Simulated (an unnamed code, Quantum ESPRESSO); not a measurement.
# Evanescent states of ZrO2, fluorite type, lattice constant set to 5.12 Å, part 3 of 4

Wanted: the complex band structure of ZrO2, fluorite type, lattice constant set to 5.12 Å, as for a tunnel barrier.

Quantum ESPRESSO 7.5; plane-wave DFT, PBE, GBRV ultrasoft pseudopotentials; cross-check by the unnamed code with PAW datasets.

So far. Step 2 (Ground state): The run needed 14 iterations to bring the estimated error under 1e-09 Ry.

## Step 3: Complex band structure (continued)

Level of this step: complex band structure by pwcond; plane-wave DFT, PBE, GBRV ultrasoft pseudopotentials (Quantum ESPRESSO).

K across = (1/4, 0) in the cell's reciprocal vectors; values within 0.0025 1/Å of each other count once, columns are sorted by size at each energy, a dash where no further value was kept. The Im kz of the slowest decaying states by energy, zero at the highest filled level of the SCF mesh:

```csv
energy (eV),decay 1 (Å⁻¹),decay 2 (Å⁻¹),decay 3 (Å⁻¹)
-2.07,0.452,0.467,0.697
-1.84,0.346,0.377,0.682
-1.38,0.044,0.528,0.676
-1.15,0.213,0.732,1.37
-0.92,0.228,0.437,0.76
-0.46,0.027,0.373,0.568
-0.23,0.096,0.14,0.414
0.00,0.172,0.191,0.445
0.46,0.254,0.488,0.661
0.69,0.276,0.282,0.502
0.92,0.294,0.304,0.513
1.38,0.318,0.336,0.525
1.61,0.326,0.348,0.526
1.84,0.33,0.356,0.525
2.30,0.329,0.366,0.513
2.53,0.322,0.366,0.501
2.99,0.289,0.355,0.464
3.22,0.255,0.342,0.434
3.45,0.196,0.319,0.391
3.91,0.145,0.539,0.71
4.14,0.335,0.498,0.691
4.37,0.248,0.498,0.621
4.83,0.191,0.368,0.517
5.06,0.273,0.386,0.498
5.29,0.322,0.39,0.458
5.75,0.34,0.367,0.377
5.98,0.172,0.257,0.337
6.21,0.221,0.295,0.395
6.67,0.374,0.4,0.466
6.90,0.341,0.428,0.453
```

## Step 4: Complex bands with pwcond.x, with nz1 = 3

A sensitivity test on the input.

Input file cbs.w.in:

```
&inputcond
  outdir = './out'
  prefixl = 'scf'
  band_file = 'cbs.w'
  ikind = 0
  ewind = 4.0
  epsproj = 1e-05
  nz1 = 3
  energy0 = 6.9
  denergy = -0.23
/
4
  0.00000000 0.00000000 1.00000000
  0.50000000 0.00000000 1.00000000
  0.50000000 0.50000000 1.00000000
  0.25000000 0.00000000 1.00000000
40
```

Run with:

```sh
OMP_NUM_THREADS=1 mpirun -n 2 pwcond.x -in cbs.w.in > cbs.w.out
```

The log of the run:

```text
[banner, memory and clock lines left out]
Program PWCOND v.7.5 starts
[citation notice left out]

[...]
./out/scf.save/

[...]
negative rho (up, down):  1.342E-01 0.000E+00
     Reading collected, re-writing distributed wavefunctions

===== INPUT FILE containing the left lead =====

     GEOMETRY:

     lattice parameter (alat)  =       6.8415  a.u.
     the volume                =     452.8731 (a.u.)^3
     the cross section         =      46.8067 (a.u.)^2
     l of the unit cell        =       1.4142 (alat)
     number of atoms/cell      =            6
     number of atomic types    =            2

     crystal axes: (cart. coord. in units of alat)
               a(1) = (  1.0000  0.0000  0.0000 )
               a(2) = (  0.0000  1.0000  0.0000 )
               a(3) = (  0.0000  0.0000  1.4142 )

   Cartesian axes

     site n.     atom                  positions (alat units)
          1        Zr     tau(  1)=(  0.0000  0.0000  1.4142  )
          2        O      tau(  2)=(  0.5000  0.0000  0.3536  )
          3        O      tau(  3)=(  0.0000  0.5000  0.3536  )
          4        Zr     tau(  4)=(  0.5000  0.5000  0.7071  )
          5        O      tau(  5)=(  0.5000  0.0000  1.0607  )
          6        O      tau(  6)=(  0.0000  0.5000  1.0607  )

     nr1s                      =           27
     nr2s                      =           27
     nr3s                      =           40
     nr1sx                     =           27
     nr2sx                     =           27
     nr3sx                     =           40
     nr1                       =           32
     nr2                       =           32
     nr3                       =           45
     nr1x                      =           32
     nr2x                      =           32
     nr3x                      =           45

 _______________________________
  Radii of nonlocal spheres:

     type       ibeta     ang. mom.          radius (alat units)
       Zr         1         0                    0.3262
       Zr         2         0                    0.3262
       Zr         3         1                    0.3262
       Zr         4         1                    0.3262
       Zr         5         2                    0.3262
       Zr         6         2                    0.3262
       O          1         0                    0.1831
       O          2         0                    0.1831
       O          3         1                    0.1831
       O          4         1                    0.1831
       O          5         2                    0.1831
----- General information -----

----- Complex band structure calculation -----

     nrx                       =           27
     nry                       =           27
     nz1                       =            3

     energy0               =         6.9E+00
     denergy               =        -2.3E-01
     nenergy               =         40
     ecut2d                =         4.0E+01
     ewind                 =         4.0E+00
     epsproj               =         1.0E-05

     number of k_|| points=    4
                       cryst. coord.
        k(    1) = (   0.0000000   0.0000000), wk =   0.2500000
        k(    2) = (   0.5000000   0.0000000), wk =   0.2500000
        k(    3) = (   0.5000000   0.5000000), wk =   0.2500000
        k(    4) = (   0.2500000   0.0000000), wk =   0.2500000
----- Information about left lead -----

     nocros                   =           18
     noins                    =           70
     norb                     =          106
     norbf                    =          106
     nrz                      =           40

      iorb      type   ibeta   ang. mom.   m       position (alat)
        1        1       1        0        1   taunew(   1)=(  0.0000  0.0000  0.0000)
        2        1       2        0        1   taunew(   2)=(  0.0000  0.0000  0.0000)
[...]
106        1       6        2        5   taunew( 106)=(  0.0000  0.0000  1.4142)
 ngper, shell number =          145          23
 ngper, n2d =          145         128
---  E-Ef =    6.9000000  k =    0.0000000   0.0000000
---  ie =          1  ik =          1
 Nchannels of the left tip =            2
 Right moving states:
   k1(2pi/a)   k2(2pi/a)   E-Ef (eV)
   0.1949341   0.0000000   6.9000000
   0.3084919   0.0000000   6.9000000
 Left moving states:
   k1(2pi/a)   k2(2pi/a)   E-Ef (eV)
  -0.1949343   0.0000000   6.9000000
  -0.3084919   0.0000000   6.9000000

---  E-Ef =    6.6700000  k =    0.0000000   0.0000000
---  ie =          2  ik =          1
 Nchannels of the left tip =            2
 Right moving states:
   k1(2pi/a)   k2(2pi/a)   E-Ef (eV)
   0.1319643   0.0000000   6.6700000
   0.2688705   0.0000000   6.6700000
 Left moving states:
   k1(2pi/a)   k2(2pi/a)   E-Ef (eV)
  -0.1319644   0.0000000   6.6700000
  -0.2688705   0.0000000   6.6700000
[... further energies and points left out ...]
---  E-Ef =   -1.8400000  k =    0.2500000   0.0000000
---  ie =         39  ik =          4
 Nchannels of the left tip =            3
 Right moving states:
   k1(2pi/a)   k2(2pi/a)   E-Ef (eV)
   0.1545214   0.0000000  -1.8400000
  -0.3060761  -0.0000000  -1.8400000
  -0.3661864  -0.0000000  -1.8400000
 Left moving states:
   k1(2pi/a)   k2(2pi/a)   E-Ef (eV)
  -0.1545214   0.0000000  -1.8400000
   0.3060760  -0.0000000  -1.8400000
   0.3661863  -0.0000000  -1.8400000

---  E-Ef =   -2.0700000  k =    0.2500000   0.0000000
---  ie =         40  ik =          4
 Nchannels of the left tip =            3
 Right moving states:
   k1(2pi/a)   k2(2pi/a)   E-Ef (eV)
   0.0725785   0.0000000  -2.0700000
  -0.3447676  -0.0000000  -2.0700000
  -0.4033031  -0.0000000  -2.0700000
 Left moving states:
   k1(2pi/a)   k2(2pi/a)   E-Ef (eV)
  -0.0725785   0.0000000  -2.0700000
   0.3447675  -0.0000000  -2.0700000
   0.4033030   0.0000000  -2.0700000

[...]
```

The changed values were drawn from a wide range, not chosen for quality; the comparison shows what they did here together.

Beside the run it was changed from:

```csv
quantity,this run,unchanged run,difference
peak of the smallest κ at the zone centre (Å⁻¹),0.269,0.27,-0.0010
"peak of the smallest κ at (1/2, 0) (Å⁻¹)",0.474,0.474,0
"peak of the smallest κ at (1/2, 1/2) (Å⁻¹)",0.537,0.538,-0.0010
```

The physical values in this table move by up to 0.37 %.

## Step 5: Complex band structure, with ecut = 1

Another try, with an input changed as a hurried user might.

Input file cbs.bad.in:

```
&inputcond
  outdir = './out'
  prefixl = 'scf'
  band_file = 'cbs.bad'
  ikind = 0
  ewind = 4.0
  epsproj = 1e-05
  nz1 = 7
  ecut = 1
  energy0 = 6.9
  denergy = -0.23
/
4
  0.00000000 0.00000000 1.00000000
  0.50000000 0.00000000 1.00000000
  0.50000000 0.50000000 1.00000000
  0.25000000 0.00000000 1.00000000
40
```

Run with:

```sh
OMP_NUM_THREADS=1 mpirun -n 2 pwcond.x -in cbs.bad.in > cbs.bad.out
```

The log of the run:

```text
[banner, memory and clock lines left out]
Program PWCOND v.7.5 starts

          URL

 %%%%%%%%%%%%%%%%%%%%%%%%%%%%%%%%%%%%%%%%%%%%%%%%%%%%%%%%%%%%%%%%%%%%%%%%%%%%%%
     Error in routine do_cond (5010):
     reading inputcond namelist
 %%%%%%%%%%%%%%%%%%%%%%%%%%%%%%%%%%%%%%%%%%%%%%%%%%%%%%%%%%%%%%%%%%%%%%%%%%%%%%

     stopping ...
[the rest left out]
```

The input was rejected at the start.

A key was misspelt on purpose.

The message: “do_cond (5010): reading inputcond namelist”. The namelist reader stops at a key that the namelist doesn't hold; the line has to be put right or, where the proper key already stands in the input, deleted.

(Part 3 of 4 ends here.)

[Logs are printed without paths, hosts, clocks, repeated set-up lines and the standing remarks that a program may print on its own settings, such as how far it seeks lower states.]

[Hosts, paths, dates, database ids (printed as entryN), source tags and the programs' standing remarks are cut or masked in the printed files.]

[Maps of the electrostatic potential energy from the unnamed code leave out the sawtooth potential of an applied field or a dipole correction, so their vacuum need not be flat; planar profiles and work functions include it.]
